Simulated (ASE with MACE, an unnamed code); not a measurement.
# Coverage and energy: HCl with HO:Si(111)

How does the energy per group change with coverage, and how much of it hangs on the level of theory?

Calculated with the unnamed code: Kohn-Sham DFT, PBE+D3(BJ), PAW (set soft_2), plane waves; cutoff 420 eV, fermi-dirac smearing of 0.025 eV (for the slabs). Every cell is relaxed with this functional, then solved at fixed geometry with r2SCAN+D4, PBE+D3(BJ) on a denser mesh, PBE, RPBE+D3(BJ) and HSE06+D3(BJ). Cutoffs: 420 eV for PBE+D3(BJ), PBE, RPBE+D3(BJ) and HSE06+D3(BJ); 500 eV for r2SCAN+D4.

**The cells**

The cell holds 81 atoms: 54 Si, 18 H and 9 O. Cell: a = 11.604 Å, b = 11.604 Å, c = 26.701 Å, α = 90.0°, β = 90.0°, γ = 120.0°. It derives from Si (HO:Si(111)). The starting structure: Diamond Si(111), 3 x 3 cells, three bilayers, OH on the upper face and H on the lower (lattice constants typed as starting values near PBE's), about 15 Å of vacuum, lower atoms held. Vacuum lies along c. 27 atoms are held.

- HO:Si(111) with 1 of its OH changed to Cl: 1 top OH groups nearest the cell's middle replaced by Cl, eased by MACE.
- HO:Si(111) with 2 of its OH changed to Cl: 2 top OH groups nearest the cell's middle replaced by Cl, eased by MACE.
- HO:Si(111) with 3 of its OH changed to Cl: 3 top OH groups nearest the cell's middle replaced by Cl, eased by MACE.
- The other coverages are made alike.

Molecules sit alone in boxes of 12 to 13 Å, at Γ at every level, with a smearing of 0.01 eV.

The input of the single point on the relaxed bare surface:

```yaml
crystal:
  lattice:
    - [11.60362, 0.0, 0.0]
    - [-5.80181, 10.04903, 0.0]
    - [0.0, 0.0, 26.70113]
  atoms:
    - { symbol: Si, position: [0.0, 0.0, 0.09288] }
    - { symbol: Si, position: [0.22222, 0.11111, 0.12245] }
    - { symbol: Si, position: [0.222, 0.11118, 0.20971] }
    - { symbol: Si, position: [0.11088, 0.22227, 0.23781] }
    [... 75 atom lines left out ...]
    - { symbol: O, position: [0.67459, 0.65825, 0.4168] }
    - { symbol: H, position: [0.63174, 0.70017, 0.43435] }
kpoints:
  mp_grid: { grid: [1, 1, 1] }
hamiltonian:
  xc: pbe
  dispersion: d3bj
scf:
  occupations: { method: fermi_dirac, width: 0.025 }
output:
  forces: true
  populations: true
  dos:
    method: { smearing: { sigma: 0.08 } }
    de: 0.1
    projected: { site_lists: { H: [H], O: [O], Si: [Si] } }
  eigenvalues: true
  write_density: true
  write_potential: true
  volumetric_format: npy
```

| cell | formula | k-mesh | relaxation steps | gain on relaxing (eV) | free energy, PBE+D3(BJ) (eV) | Kohn-Sham gap (eV) | time of its runs on this page |
| --- | --- | --- | --- | --- | --- | --- | --- |
| HO:Si(111) | Si54H18O9 | 1×1×1 | 7 | 0.69 | -39735.991 | 1.05 | 50 s |
| HO:Si(111) with 1 of its OH changed to Cl | Si54H17ClO8 | 1×1×1 | 7 | 0.70 | -40233.263 | 1.05 | 36 s |
| HO:Si(111) with 2 of its OH changed to Cl | Si54H16Cl2O7 | 1×1×1 | 8 | 0.67 | -40730.503 | 1.06 | 37 s |
| HO:Si(111) with 3 of its OH changed to Cl | Si54H15Cl3O6 | 1×1×1 | 7 | 0.59 | -41227.750 | 1.07 | 42 s |
| HO:Si(111) with 4 of its OH changed to Cl | Si54H14Cl4O5 | 1×1×1 | 8 | 0.56 | -41724.996 | 1.08 | 49 s |
| HO:Si(111) with 6 of its OH changed to Cl | Si54H12Cl6O3 | 1×1×1 | 7 | 0.44 | -42719.389 | 1.10 | 45 s |
| HO:Si(111) with 8 of its OH changed to Cl | Si54H10Cl8O | 1×1×1 | 8 | 0.34 | -43713.778 | 1.12 | 41 s |
| H2O | H2O | 1×1×1 | 4 | 0.15 | -599.231 | 6.23 | 21 s |
| HCl | HCl | 1×1×1 | 4 | 0.03 | -1096.239 | 6.80 | 25 s |

The gap is that between the highest filled and lowest empty Kohn-Sham level; a dash marks none computed or no clear gap.

**Reaction energies**

Products less reactants, from the free energies above and their like at the other levels, in eV per group:

```
                                   change  PBE+D3(BJ)  r2SCAN+D4  PBE+D3(BJ), denser mesh    PBE  RPBE+D3(BJ)  HSE06+D3(BJ)
1 x (surface OH + HCl → surface Cl + H2O)       -0.26      -0.21                    -0.25  -0.17        -0.44         -0.31
2 x (surface OH + HCl → surface Cl + H2O)       -0.25      -0.19                    -0.24  -0.15        -0.43         -0.29
3 x (surface OH + HCl → surface Cl + H2O)       -0.25      -0.19                    -0.24  -0.15        -0.43         -0.29
4 x (surface OH + HCl → surface Cl + H2O)       -0.24      -0.18                    -0.23  -0.15        -0.43         -0.29
6 x (surface OH + HCl → surface Cl + H2O)       -0.23      -0.16                    -0.22  -0.12        -0.41         -0.27
8 x (surface OH + HCl → surface Cl + H2O)       -0.22      -0.15                    -0.21  -0.11        -0.40         -0.27
```

Worked for the first row at PBE+D3(BJ): (-40233.263) + (-599.231) − (-39735.991) − (-1096.239) = -0.265 eV (from unrounded energies).

**What the relaxations did**

Bonds are pairs closer than 1.18 times the sum of covalent radii; a bond counts as made or broken only if it crosses from under that bound to over 1.3 times, or back. All concern the added atoms.

| cell | bonds to the surface at the end | nearest contact (Å) | made in DFT | broken in DFT | largest move (Å) |
| --- | --- | --- | --- | --- | --- |
| HO:Si(111) with 1 of its OH changed to Cl | 1 Cl–Si | Cl–Si 2.12 | none | none | 0.41 |
| HO:Si(111) with 2 of its OH changed to Cl | 2 Cl–Si | Cl–Si 2.11 | none | none | 0.48 |
| HO:Si(111) with 3 of its OH changed to Cl | 3 Cl–Si | Cl–Si 2.09 | none | none | 0.49 |
| HO:Si(111) with 4 of its OH changed to Cl | 4 Cl–Si | Cl–Si 2.09 | none | none | 0.54 |
| HO:Si(111) with 6 of its OH changed to Cl | 6 Cl–Si | Cl–Si 2.08 | none | none | 0.53 |
| HO:Si(111) with 8 of its OH changed to Cl | 8 Cl–Si | Cl–Si 2.08 | none | none | 0.47 |

**Findings**

At PBE+D3(BJ) the energy per group goes from -0.26 eV at 1 to -0.22 eV at 8 groups. The energy of adding a further group, from differences of neighbouring rows, lies between -0.24 and -0.19 eV, and the last interval gives -0.19 eV. The change grows steadily less favourable as more groups are changed. For the last row, at the same geometries the levels give -0.40 (RPBE+D3(BJ)) to -0.11 eV per group (PBE), the denser mesh leaves it within 0.01 eV per group and the D3 term supplies -0.10 eV per group of it.

Limits: These are static energies with no barriers, zero-point energy or heat. All slabs, the starting one too, were first eased by a machine-learned potential, and one starting arrangement a cell was relaxed; others may lie lower. Only one face is changed, and the cells carry no dipole correction. Levels with D3 or D4 differ in the size of their dispersion terms as well as in the functional. In some runs the program notes that positions were snapped to a detected symmetry and the exchange-correlation potential is rough where the density is thin.

Wall times in the study that this comes from, which may hold more runs than are used here, on shared hosts:

| program | run | level | atoms | k-mesh | cutoff | hardware | runs | wall time |
| --- | --- | --- | --- | --- | --- | --- | --- | --- |
| unnamed code | SCF | PBE+D3(BJ) | 2 to 81 | 1×1×1 to 2×2×1 | 420 eV | 1 × NVIDIA H100 80GB HBM3 with 5 threads of AMD EPYC 7R13 (Zen 3) | 10 | 2.5 to 5 s each |
| unnamed code | relaxation of atoms | PBE+D3(BJ) | 2 to 81 | 1×1×1 | 420 eV | 1 × NVIDIA H100 80GB HBM3 with 5 threads of AMD EPYC 7R13 (Zen 3) | 9 | 2.2 to 11 s each |
| unnamed code | SCF and DOS | PBE+D3(BJ) | 2 to 81 | 1×1×1 | 420 eV | 1 × NVIDIA H100 80GB HBM3 with 5 threads of AMD EPYC 7R13 (Zen 3) | 9 | 2.1 to 4.5 s each |
| unnamed code | SCF | r2SCAN+D4 | 2 to 81 | 1×1×1 | 500 eV | 1 × NVIDIA H100 80GB HBM3 with 5 threads of AMD EPYC 7R13 (Zen 3) | 9 | 2.3 to 6.6 s each |
| unnamed code | SCF | PBE | 2 to 81 | 1×1×1 | 420 eV | 1 × NVIDIA H100 80GB HBM3 with 5 threads of AMD EPYC 7R13 (Zen 3) | 9 | 3 to 4.1 s each |
| unnamed code | SCF | RPBE+D3(BJ) | 2 to 81 | 1×1×1 | 420 eV | 1 × NVIDIA H100 80GB HBM3 with 5 threads of AMD EPYC 7R13 (Zen 3) | 9 | 2.1 to 4.2 s each |
| unnamed code | SCF | HSE06+D3(BJ) | 2 to 81 | 1×1×1 | 420 eV | 1 × NVIDIA H100 80GB HBM3 with 5 threads of AMD EPYC 7R13 (Zen 3) | 9 | 5.1 to 17 s each |

[Logs are printed without paths, hosts, clocks, repeated set-up lines and the standing remarks that a program may print on its own settings, such as how far it seeks lower states.]

[Hosts, paths, dates, database ids (printed as entryN), source tags and the programs' standing remarks are cut or masked in the printed files.]
